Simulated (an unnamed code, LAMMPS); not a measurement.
# A frame of liquid (Cs,K,Li)F from 1190 K, run at 900 K (82 atoms) in motion, part 2 of 3

Aim: follow a frame of liquid (Cs,K,Li)F from 1190 K, run at 900 K (82 atoms) for a short time with forces from DFT, then look at structure and electrons in the last frame.

unnamed code; Kohn-Sham DFT, revPBE, PAW (set soft_2), plane waves.

The cell: 15 Cs, 8 K, 18 Li and 41 F. The network of bonds at the start is that of the classical potential that made the cell. The cell was made at 1190 K but the dynamics is set to 900 K: the trajectory isn't one at 1190 K. The ion parameters were fitted for water, not for melts. Sampling is at Γ alone, for a cell whose shortest periodic width is 13 Å.

So far. Step 3 (Single point at the start): The r.m.s. force component of 0.46 eV/Å sets the starting point.

## 4. Dynamics at 900 K

A Nosé–Hoover thermostat steers the temperature while disturbing the dynamics little. The time step is 1.0 fs.

input.yaml

```yaml
crystal:
  lattice:
    - [12.6958, 0.0, 0.0]
    - [0.0, 12.6958, 0.0]
    - [0.0, 0.0, 12.6958]
  atoms:
    [... the 82 atom lines of step 3 ...]
kpoints:
  mp_grid: { grid: [1, 1, 1] }
hamiltonian:
  xc: revpbe
scf:
  occupations: { method: fermi_dirac, width: 0.078 }
output:
  forces: true
md:
  timestep: 1.0
  n_steps: 210
  ensemble: nvt_nose_hoover
  temperature: 900
  initial_velocities: maxwell_boltzmann
  seed: 2139
```

Started as:

```
$ dft run input.yaml --threads 4 --pin off --max-ram 8192MiB --backend cpu --events-out ev --progress --plain --runs-dir out
```

Numbers of over 12 decimals in the logs are rounded to 6 here.

The log of the run:

```text
Warning: md: disabling space-group detection — thermal motion breaks the input geometry's symmetry, so no spatial operation reduces the k-mesh or symmetrises the density; time reversal is kept, so that k and −k are solved as one point where they differ and the mesh holds both, and exact exchange and, on two spinor components, a DFT+U term hold to it where the run has them: [...]
[...]
Crystal: 82 atoms, lattice volume = 2046.351 Å³
Basis set: ecut = 420 eV, 40099 PW (Γ), exchange–correlation on 180×180×180 points (8 copies of the dense FFT grid, shifted against one another)
Bands: 356, of which v1, the nominal top of the filled ones, is band 274 counted from 1 (273 counted from 0)
Symmetry: 1 space group operations
k-points: 1
[...]
SCF iter   1: F=—  HF=-134486.362415 eV  |F-HF|=—  |Δ(HF+E_count)|=         —  Δρ=3.64e-3  dr2=2.97e-1  ethr=1.77e-3  ⟨swp⟩=7.0  Hψ=1686  notcnv=0  defer=46
[...]
SCF iter   9: F=-134486.306919 eV  HF=-134486.306919 eV  |F-HF|=2.28e-8  |Δ(HF+E_count)|=   4.20e-7  Δρ=1.37e-6  dr2=4.42e-8  ethr=1.50e-11  ⟨swp⟩=4.0  Hψ=1099  notcnv=0
SCF 1 converged in 9 iterations: F = -134486.306919 eV  dr2 = 4.42e-8
[...]
md step     0: t =     0.00 fs  T =   900.0 K  F+E_penalty+E_count = -134486.30691935 eV  E_kin = 9.423054 eV  conserved = -134476.88386543 eV  (9 SCF iters)
[... from here on, the SCF cycles and remarks between the steps are left out ...]
md step     1: t =     1.00 fs  T =   903.8 K  F+E_penalty+E_count = -134486.34646417 eV  E_kin = 9.462575 eV  conserved = -134476.88388834 eV  (8 SCF iters)
md step     2: t =     2.00 fs  T =   908.4 K  F+E_penalty+E_count = -134486.39473749 eV  E_kin = 9.510804 eV  conserved = -134476.88392292 eV  (8 SCF iters)
md step     3: t =     3.00 fs  T =   913.8 K  F+E_penalty+E_count = -134486.45122033 eV  E_kin = 9.567213 eV  conserved = -134476.88397021 eV  (8 SCF iters)
md step     4: t =     4.00 fs  T =   919.9 K  F+E_penalty+E_count = -134486.51523073 eV  E_kin = 9.631108 eV  conserved = -134476.88402847 eV  (8 SCF iters)
md step     5: t =     5.00 fs  T =   926.6 K  F+E_penalty+E_count = -134486.58596285 eV  E_kin = 9.701673 eV  conserved = -134476.88409506 eV  (4 SCF iters)
md step     6: t =     6.00 fs  T =   933.9 K  F+E_penalty+E_count = -134486.66252979 eV  E_kin = 9.778010 eV  conserved = -134476.88416631 eV  (3 SCF iters)
md step     7: t =     7.00 fs  T =   941.7 K  F+E_penalty+E_count = -134486.74400421 eV  E_kin = 9.859177 eV  conserved = -134476.88423915 eV  (3 SCF iters)
md step     8: t =     8.00 fs  T =   949.8 K  F+E_penalty+E_count = -134486.82944721 eV  E_kin = 9.944223 eV  conserved = -134476.88430801 eV  (2 SCF iters)
md step     9: t =     9.00 fs  T =   958.2 K  F+E_penalty+E_count = -134486.91791815 eV  E_kin = 10.032181 eV  conserved = -134476.88437841 eV  (4 SCF iters)
md step    10: t =    10.00 fs  T =   966.8 K  F+E_penalty+E_count = -134487.00845823 eV  E_kin = 10.122066 eV  conserved = -134476.88445703 eV  (8 SCF iters)
md step    11: t =    11.00 fs  T =   975.4 K  F+E_penalty+E_count = -134487.10005172 eV  E_kin = 10.212838 eV  conserved = -134476.88454464 eV  (4 SCF iters)
md step    12: t =    12.00 fs  T =   984.1 K  F+E_penalty+E_count = -134487.19157174 eV  E_kin = 10.303342 eV  conserved = -134476.88464766 eV  (3 SCF iters)
md step    13: t =    13.00 fs  T =   992.6 K  F+E_penalty+E_count = -134487.28173580 eV  E_kin = 10.392274 eV  conserved = -134476.88476465 eV  (2 SCF iters)
md step    14: t =    14.00 fs  T =  1000.8 K  F+E_penalty+E_count = -134487.36909944 eV  E_kin = 10.478174 eV  conserved = -134476.88488714 eV  (3 SCF iters)
md step    15: t =    15.00 fs  T =  1008.5 K  F+E_penalty+E_count = -134487.45211451 eV  E_kin = 10.559482 eV  conserved = -134476.88500494 eV  (3 SCF iters)
md step    16: t =    16.00 fs  T =  1015.7 K  F+E_penalty+E_count = -134487.52926991 eV  E_kin = 10.634673 eV  conserved = -134476.88510925 eV  (3 SCF iters)
md step    17: t =    17.00 fs  T =  1022.2 K  F+E_penalty+E_count = -134487.59930316 eV  E_kin = 10.702479 eV  conserved = -134476.88518777 eV  (3 SCF iters)
md step    18: t =    18.00 fs  T =  1027.9 K  F+E_penalty+E_count = -134487.66144994 eV  E_kin = 10.762138 eV  conserved = -134476.88521823 eV  (3 SCF iters)
md step    19: t =    19.00 fs  T =  1032.8 K  F+E_penalty+E_count = -134487.71568078 eV  E_kin = 10.813620 eV  conserved = -134476.88518596 eV  (3 SCF iters)
md step    20: t =    20.00 fs  T =  1037.0 K  F+E_penalty+E_count = -134487.76286066 eV  E_kin = 10.857777 eV  conserved = -134476.88509040 eV  (8 SCF iters)
md step    21: t =    21.00 fs  T =  1040.7 K  F+E_penalty+E_count = -134487.80477668 eV  E_kin = 10.896372 eV  conserved = -134476.88494338 eV  (4 SCF iters)
md step    22: t =    22.00 fs  T =  1044.1 K  F+E_penalty+E_count = -134487.84399613 eV  E_kin = 10.931939 eV  conserved = -134476.88476652 eV  (3 SCF iters)
md step    23: t =    23.00 fs  T =  1047.5 K  F+E_penalty+E_count = -134487.88354779 eV  E_kin = 10.967469 eV  conserved = -134476.88458740 eV  (4 SCF iters)
[...]
md step   203: t =   203.00 fs  T =   907.5 K  F+E_penalty+E_count = -134488.67614560 eV  E_kin = 9.501408 eV  conserved = -134476.88503382 eV  (4 SCF iters)
md step   204: t =   204.00 fs  T =   919.4 K  F+E_penalty+E_count = -134488.79803450 eV  E_kin = 9.626482 eV  conserved = -134476.88528880 eV  (3 SCF iters)
md step   205: t =   205.00 fs  T =   932.2 K  F+E_penalty+E_count = -134488.92859813 eV  E_kin = 9.760122 eV  conserved = -134476.88560954 eV  (3 SCF iters)
md step   206: t =   206.00 fs  T =   945.3 K  F+E_penalty+E_count = -134489.06254323 eV  E_kin = 9.897019 eV  conserved = -134476.88598512 eV  (3 SCF iters)
md step   207: t =   207.00 fs  T =   958.1 K  F+E_penalty+E_count = -134489.19367091 eV  E_kin = 10.030955 eV  conserved = -134476.88640483 eV  (3 SCF iters)
md step   208: t =   208.00 fs  T =   969.9 K  F+E_penalty+E_count = -134489.31516104 eV  E_kin = 10.155102 eV  conserved = -134476.88684547 eV  (3 SCF iters)
md step   209: t =   209.00 fs  T =   980.2 K  F+E_penalty+E_count = -134489.41997973 eV  E_kin = 10.262430 eV  conserved = -134476.88727050 eV  (3 SCF iters)
md step   210: t =   210.00 fs  T =   988.2 K  F+E_penalty+E_count = -134489.50137800 eV  E_kin = 10.346187 eV  conserved = -134476.88765254 eV  (8 SCF iters)
SCF converged after 8 iterations
Free energy (F): -134489.501378 eV
[...]
Internal energy: -134489.501378 eV  (E = F + TS)
E sigma→0 (E₀):  -134489.501378 eV
Fermi energy:    2.714425 eV
[...]
--- Forces (eV/Å), atoms counted from 1 ---
  atom   1  Cs     0.18246605     0.06802470    -0.22992562
  atom   2  Cs    -0.86831872     0.14930891     0.02670671
  atom   3  Cs     0.00669318    -0.44666956    -0.28195083
  atom   4  Cs     0.24765130    -0.03892034    -0.08972035
  atom   5  Cs    -0.02782150    -0.25475928     0.12575430
  atom   6  Cs     0.09946081    -0.11230215     0.37115081
  atom   7  Cs     0.01410774    -0.11671671    -0.20130917
  atom   8  Cs     0.76266678    -0.79369638     0.01091537
  atom   9  Cs    -0.08587573    -0.16550154    -0.59919989
  atom  10  Cs    -0.05570469    -0.30961099     0.42931141
  atom  11  Cs    -0.26240007    -0.07559188    -0.52518141
  atom  12  Cs     0.10276798     0.23162682    -0.38329290
  atom  13  Cs    -0.14876868    -0.31741788    -0.21431449
  atom  14  Cs     0.02389309    -0.11676485    -0.27291756
[...]
atom  81  F      0.28280983     0.01276325     0.14358561
  atom  82  F     -0.13945282    -0.28755491    -0.05128093
  max |Σ_I F_I| component: 6.33e-5 eV/Å
--- MD trajectory: 210 steps, t = 0.0 → 210.0 fs ---
  final state: T = 988.2 K   F+E_penalty+E_count = -134489.50137800 eV   E_kin = 10.346187 eV
  conserved energy: peak-to-peak 4.544e-3 eV (5.541e-5 eV/atom) over 210.0 fs
```

Run time: 32 min. Hardware: 4 threads of Arm Neoverse V2, shared host; peak memory 2.6 GiB.

The program notes that it switched symmetry off.

The trajectory, sampled:

| time (fs) | T (K) | potential (meV/atom) | conserved (meV/atom) |
| --- | --- | --- | --- |
| 0.0 | 900 | 0.0 | 0.00 |
| 14.0 | 1001 | -13.0 | -0.01 |
| 28.0 | 1072 | -22.6 | -0.01 |
| 42.0 | 990 | -13.9 | 0.00 |
| 56.0 | 1028 | -21.0 | -0.04 |
| 70.0 | 1007 | -21.3 | -0.02 |
| 84.0 | 1026 | -27.7 | -0.03 |
| 98.0 | 939 | -21.0 | -0.01 |
| 112.0 | 946 | -26.1 | -0.03 |
| 126.0 | 825 | -14.4 | -0.01 |
| 140.0 | 783 | -11.6 | -0.02 |
| 154.0 | 781 | -12.9 | -0.02 |
| 168.0 | 715 | -5.3 | -0.02 |
| 182.0 | 798 | -15.8 | -0.03 |
| 196.0 | 866 | -23.9 | -0.02 |
| 210.0 | 988 | -39.0 | -0.05 |

Mean square displacement from the first frame to the last: Cs 0.54 Å², K 0.73 Å², Li 0.87 Å², F 1.2 Å².

Table of mean square displacement by time lag:

| time lag (fs) | Cs (Å²) | F (Å²) | K (Å²) | Li (Å²) |
| --- | --- | --- | --- | --- |
| 1.0 | 1.8e-5 | 1.2e-4 | 5.2e-5 | 3.4e-4 |
| 5.0 | 4.4e-4 | 0.00304 | 0.00130 | 0.00828 |
| 9.0 | 0.00143 | 0.00976 | 0.00418 | 0.0261 |
| 14.0 | 0.00346 | 0.0233 | 0.0100 | 0.0595 |
| 18.0 | 0.00572 | 0.0378 | 0.0164 | 0.0926 |
| 22.0 | 0.00855 | 0.0553 | 0.0243 | 0.129 |
| 27.0 | 0.0129 | 0.0808 | 0.0362 | 0.174 |
| 31.0 | 0.0170 | 0.104 | 0.0472 | 0.208 |
| 35.0 | 0.0216 | 0.128 | 0.0593 | 0.239 |
| 40.0 | 0.0282 | 0.161 | 0.0761 | 0.272 |
| 44.0 | 0.0341 | 0.188 | 0.0907 | 0.293 |
| 48.0 | 0.0406 | 0.216 | 0.106 | 0.311 |
| 53.0 | 0.0494 | 0.252 | 0.127 | 0.330 |
| 57.0 | 0.0570 | 0.281 | 0.144 | 0.343 |
| 61.0 | 0.0652 | 0.311 | 0.161 | 0.356 |
| 66.0 | 0.0760 | 0.347 | 0.184 | 0.371 |
| 70.0 | 0.0853 | 0.377 | 0.202 | 0.384 |
| 74.0 | 0.0950 | 0.406 | 0.221 | 0.397 |
| 79.0 | 0.108 | 0.442 | 0.244 | 0.415 |
| 83.0 | 0.118 | 0.470 | 0.263 | 0.429 |
| 87.0 | 0.129 | 0.498 | 0.282 | 0.443 |
| 92.0 | 0.144 | 0.532 | 0.306 | 0.461 |
| 96.0 | 0.156 | 0.559 | 0.325 | 0.474 |
| 100.0 | 0.168 | 0.586 | 0.343 | 0.486 |
| 105.0 | 0.185 | 0.618 | 0.367 | 0.500 |

Over the second half of 210 fs the temperature averages 827 K with swings of 77 K r.m.s. The conserved energy stays within 0.055 meV/atom, peak to peak. From first frame to last F has the largest mean square displacement, 1.2 Å² at the end; the farthest move is 2.39 Å. The run spans 0.21 ps, too short for its means to be equilibrium values.

## 5. Local order late in the run

The g(r) is a mean over the second half.

Density 2.60 g/cm³, 24.96 Å³ an atom.

Mean of 15 frames. Pair distribution functions g(r), in bins of 0.2 Å:

| r (Å) | total | F-F | F-Li | F-Cs | F-K | Li-Li | Li-Cs |
| --- | --- | --- | --- | --- | --- | --- | --- |
| 1.50 | 0.02 | 0.00 | 0.09 | 0.00 | 0.00 | 0.00 | 0.00 |
| 1.70 | 0.88 | 0.00 | 4.00 | 0.00 | 0.00 | 0.00 | 0.00 |
| 1.90 | 1.56 | 0.00 | 7.14 | 0.00 | 0.00 | 0.00 | 0.00 |
| 2.10 | 0.83 | 0.00 | 3.77 | 0.00 | 0.00 | 0.07 | 0.00 |
| 2.30 | 0.40 | 0.00 | 1.37 | 0.05 | 0.81 | 0.19 | 0.00 |
| 2.50 | 0.60 | 0.07 | 0.79 | 0.32 | 2.83 | 1.60 | 0.00 |
| 2.70 | 0.83 | 0.54 | 0.63 | 1.40 | 2.27 | 1.56 | 0.03 |
| 2.90 | 1.10 | 0.86 | 0.19 | 2.58 | 3.00 | 0.98 | 0.14 |
| 3.10 | 1.31 | 1.58 | 0.35 | 2.71 | 1.92 | 1.26 | 0.48 |
| 3.30 | 1.11 | 1.72 | 0.36 | 1.50 | 0.87 | 1.80 | 0.60 |
| 3.50 | 1.05 | 1.62 | 0.34 | 0.92 | 0.67 | 1.59 | 1.36 |
| 3.70 | 1.07 | 1.36 | 0.44 | 0.96 | 0.63 | 1.23 | 1.90 |
| 3.90 | 1.03 | 1.09 | 0.55 | 0.94 | 0.68 | 1.10 | 1.66 |
| 4.10 | 1.11 | 1.02 | 0.79 | 0.72 | 1.01 | 0.54 | 2.35 |
| 4.30 | 1.01 | 0.83 | 1.08 | 0.48 | 0.86 | 0.48 | 1.69 |
| 4.50 | 0.95 | 0.78 | 1.02 | 0.73 | 1.06 | 0.30 | 1.47 |
| 4.70 | 0.93 | 0.84 | 1.04 | 0.80 | 0.69 | 0.47 | 1.30 |
| 4.90 | 0.91 | 0.74 | 1.04 | 0.98 | 1.02 | 0.45 | 1.00 |
| 5.10 | 0.94 | 0.86 | 1.23 | 0.96 | 0.97 | 0.53 | 0.78 |
| 5.30 | 0.98 | 0.85 | 1.26 | 1.11 | 1.44 | 0.38 | 0.63 |
| 5.50 | 0.96 | 0.97 | 1.02 | 1.19 | 0.92 | 0.84 | 0.64 |
| 5.70 | 1.04 | 1.08 | 0.97 | 1.23 | 1.12 | 0.90 | 0.64 |
| 5.90 | 0.94 | 0.95 | 0.83 | 1.06 | 1.16 | 0.98 | 0.82 |
| 6.10 | 0.95 | 0.99 | 0.85 | 1.17 | 0.92 | 0.76 | 0.88 |

(Part 2 of 3 ends here.)

[Logs are printed without paths, hosts, clocks, repeated set-up lines and the standing remarks that a program may print on its own settings, such as how far it seeks lower states.]

[Hosts, paths, dates, database ids (printed as entryN), source tags and the programs' standing remarks are cut or masked in the printed files.]
